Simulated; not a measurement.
# SrSe4S (built on the sites of a database entry of SrSO4): a soft mode frozen in, part 3 of 3

Aim: this structure of SrSe4S (built on the sites of a database entry of SrSO4) is to be tested for unstable modes, and one is followed downhill.

DFT PBE, scalar-relativistic, plane waves, norm-conserving pseudopotentials.

So far. Step 5 (Energy along the mode, all amplitudes (two of the runs …): The lowest of the steps tried is the last one, at 0.6 Å, 45.8 meV/atom below the parent; the bottom of the well need not coincide with a step. Step 7 (The new phase in its own primitive cell): The largest force component left is 0.11 meV/Å and the pressure is 0.000 GPa, within the tolerances set. The cell now holds 41.14 Å³/atom. The relaxed cell has a = 6.914, c = 17.887 Å (conventional setting).

The structure was built from a prototype and need not be the compound's stable phase.

## 8. Modes of the new phase, k-mesh 6×6×6

A relaxed structure may still be a saddle point, so its zone-centre modes are computed. No field response is asked, since the mesh shows no gap.

input.yaml reads:

```yaml
crystal:
  lattice:
    - [3.4568587528, 1.9958183315, 5.9623321438]
    - [-3.4568587528, 1.9958183315, 5.9623321438]
    - [0.0, -3.9916366629, 5.9623321438]
  atoms:
    - { symbol: Sr, position: [0.417123193, 0.417123193, 0.417123193] }
    - { symbol: S, position: [0.0198560264, 0.0198560264, 0.0198560264] }
    - { symbol: Se, position: [0.8999886322, 0.8999886322, 0.4235787556] }
    - { symbol: Se, position: [0.8453218868, 0.8453218868, 0.8453218868] }
    - { symbol: Se, position: [0.8999886322, 0.4235787556, 0.8999886322] }
    - { symbol: Se, position: [0.4235787556, 0.8999886322, 0.8999886322] }
kpoints:
  mp_grid: { grid: [6, 6, 6] }
hamiltonian:
  xc: pbe
  pseudopotentials: { kind: nc }
scf:
  occupations: { method: methfessel_paxton, width: 0.2 }
output:
  eigenvalues: true
phonons:
  method: dfpt
```

Launch:

```sh
$ dft run input.yaml --threads 8 --pin off --max-ram 14336MiB --backend cpu --events-out ev --progress --plain --runs-dir out
```

Numbers of over 12 decimals in the logs are rounded to 6 here.

What it wrote:

```text
zone centre: on kpoints.mp_grid the ground state, and the responses unless they are solved on pairs of k-points, stand on 68 of the mesh's 216 k-points, reduced under 2 symmetry operations, with k and −k counted as one. Each operation leaves every solved displacement unchanged or reverses it
[...]
Crystal: 6 atoms, lattice volume = 246.814 Å³
Basis set: ecut = 1170.089609 eV, 22419 PW (Γ), exchange–correlation on 162×162×162 points (8 copies of the dense FFT grid, shifted against one another)
Bands: 48, of which v1, the nominal top of the filled ones, is band 40 counted from 1 (39 counted from 0)
Symmetry: 6 space group operations
k-points: 68 of 216 (irreducible under 2 space group operations, time reversal used)
[...]
SCF iter   1: F=—  HF=-14429.963151 eV  |F-HF|=—  |Δ(HF+E_count)|=         —  Δρ=3.03e-2  dr2=5.02e0  ethr=3.10e-3  ⟨swp⟩=9.4  Hψ=15687  notcnv=0
[...]
SCF iter  12: F=-14428.242404 eV  HF=-14428.242404 eV  |F-HF|=1.27e-11  |Δ(HF+E_count)|=  3.64e-12  S|Δr|=    0.00e0  Δρ=2.27e-8  dr2=1.17e-12  ethr=1.00e-12  ⟨swp⟩=15.9  Hψ=22619  notcnv=0
SCF 1 converged in 12 iterations: F = -14428.242404 eV  dr2 = 1.17e-12
[...]
SCF converged after 12 iterations
[...]
Free energy (F): -14428.242404 eV
[...]
Internal energy: -14428.244125 eV  (E = F + TS)
E sigma→0 (E₀):  -14428.242834 eV
Entropy (-TS):   0.001721 eV (0.287 meV/atom)
Fermi energy:    3.882903 eV
[...]
--- Band table (eV; the first three rows and the last of 68) ---
  k-point 0: bands = [... 36 lower, 2.3472, 2.7434, 3.4333, 3.8529, 3.8529, 5.2828, 6.2495, 6.2495, ... 4 higher]
  k-point 1: bands = [... 36 lower, 2.2796, 2.6123, 3.1740, 3.8667, 3.8955, 5.3979, 6.2950, 6.3132, ... 4 higher]
  k-point 2: bands = [... 36 lower, 2.1287, 2.3876, 2.9077, 3.9579, 4.0328, 5.4657, 6.3357, 6.4431, ... 4 higher]
  k-point 67: bands = [... 36 lower, 2.0475, 3.3745, 3.4382, 3.6427, 3.6427, 5.6998, 5.9488, 6.7231, ... 4 higher]
[...]
ASR residual: 1.414e-4 → 0.000e0 eV/Å²; symmetrization residual: 1.338e-4 eV/Å²
  ASR residual per site (eV/Å²): 8.46e-5 3.05e-5 1.41e-4 4.76e-5 1.22e-4 1.22e-4
[...]
```

Run time: 3.4 min. Hardware: 8 threads of AMD EPYC 9R45 (Zen 5), shared host; peak memory 8.6 GiB; 26 min of CPU time.

Numbers from this step:

* sum-rule residual before enforcement: 1.41e-4 eV/Å²
* point group: 3m
* highest optical mode at the zone centre (no LO-TO term): 263.2 cm⁻¹
* lowest optical zone-centre mode: -75.41 cm⁻¹

Patterns of degenerate modes are one choice out of their space. Modes at Γ, with each element's share of the kinetic energy (negative means imaginary):

| mode | frequency (cm⁻¹) | symmetry | Sr % | S % | Se % |
| --- | --- | --- | --- | --- | --- |
| 1 | -75.4 | E | 0 | 1 | 99 |
| 2 | -75.4 | E | 0 | 1 | 99 |
| 3 | -51.6 | E | 39 | 0 | 61 |
| 4 | -51.6 | E | 39 | 0 | 61 |
| 5 | -38.9 | A2 | 0 | 0 | 100 |
| 6 | -16.7 | E | 41 | 1 | 58 |
| 7 | -16.7 | E | 41 | 1 | 58 |
| 8 | 0.0 | acoustic | 20 | 7 | 73 |
| 9 | 0.0 | acoustic | 20 | 7 | 73 |
| 10 | 0.0 | acoustic | 20 | 7 | 73 |
| 11 | 48.2 | A1 | 80 | 2 | 18 |
| 12 | 119.9 | E | 0 | 1 | 99 |
| 13 | 119.9 | E | 0 | 1 | 99 |
| 14 | 134.7 | A1 | 0 | 10 | 90 |
| 15 | 169.1 | A1 | 0 | 40 | 60 |
| 16 | 236.0 | A1 | 0 | 41 | 59 |
| 17 | 263.2 | E | 0 | 89 | 11 |
| 18 | 263.2 | E | 0 | 89 | 11 |

Displacements in mode 2 (-75.4 cm⁻¹), the largest set to 1:
```
Sr1  0.00  0.00  0.00
S2  -0.03  0.18  0.00
Se3 -0.02 -0.11  1.00
Se4  0.01 -0.05  0.00
Se5  0.10  0.03 -0.64
Se6 -0.08  0.06 -0.36
```

Displacements in mode 5 (-38.9 cm⁻¹), the largest set to 1:
```
Sr1  0.00  0.00  0.00
S2   0.00  0.00  0.00
Se3  1.00  0.00  0.00
Se4  0.00  0.00  0.00
Se5 -0.50 -0.87  0.00
Se6 -0.50  0.87  0.00
```

Before it was imposed, the acoustic sum rule was missed by 1.4e-4 eV/Å². Small misses are needed for a sound result but don't prove that mesh and cutoff are converged. The lowest optical mode is imaginary, 75.4i cm⁻¹, so the energy falls along it.

## 9. Results

```yaml
unstable_mode_of_the_parent: q = (0, 0, 0), 72i cm⁻¹
depth_at_the_lowest_point_sampled: 45.8 meV/atom
largest_atomic_shift_at_that_point: 0.6 Å
space_group_reached_within_0p01_a: R3m
energy_gained_over_the_parent_first_relaxation_on_the_mesh_of_the_frozen_mode: 115 meV/atom
volume_per_atom_phase_reached: 41.1 Å³
lowest_optical_zone_centre_mode_phase_reached: -75.4 cm⁻¹
highest_optical_mode_at_the_zone_centre_no_lo_to_term_phase_reached: 263 cm⁻¹
```

Along this mode the structure falls into R3m, 115 meV/atom below the parent. At the parent's cell the well is 45.78 meV/atom deep on the steps tried, with its lowest point at a shift of 0.6 Å. That is the last step tried, so the steps alone don't bracket the bottom of the well. Relaxing atoms and cell changes the gain by +69.09 meV/atom against the lowest step (energies at zero smearing). Most of the total comes from this relaxation. The new phase still has an imaginary mode at the zone centre of its cell, so it is a saddle point on the way to a lower structure. Of the 3 patterns followed to their end from this parent, this one ends 326 meV/atom above the lowest, I-4. Each path keeps the symmetry of its pattern, so a lower phase may lie along a pattern not tried. With no gap, or one that is small against the smearing, the frequencies hang on the k mesh and the smearing, most of all near Kohn anomalies. A semilocal functional can close a gap that the real compound would have, so the metallic treatment may be an artefact of the level. The starting cell was built on a prototype and not taken from a measurement, so the phase need not exist.

[Logs are printed without paths, hosts, clocks, repeated set-up lines and the standing remarks that a program may print on its own settings, such as how far it seeks lower states.]

[Hosts, paths, dates, database ids (printed as entryN), source tags and the programs' standing remarks are cut or masked in the printed files.]
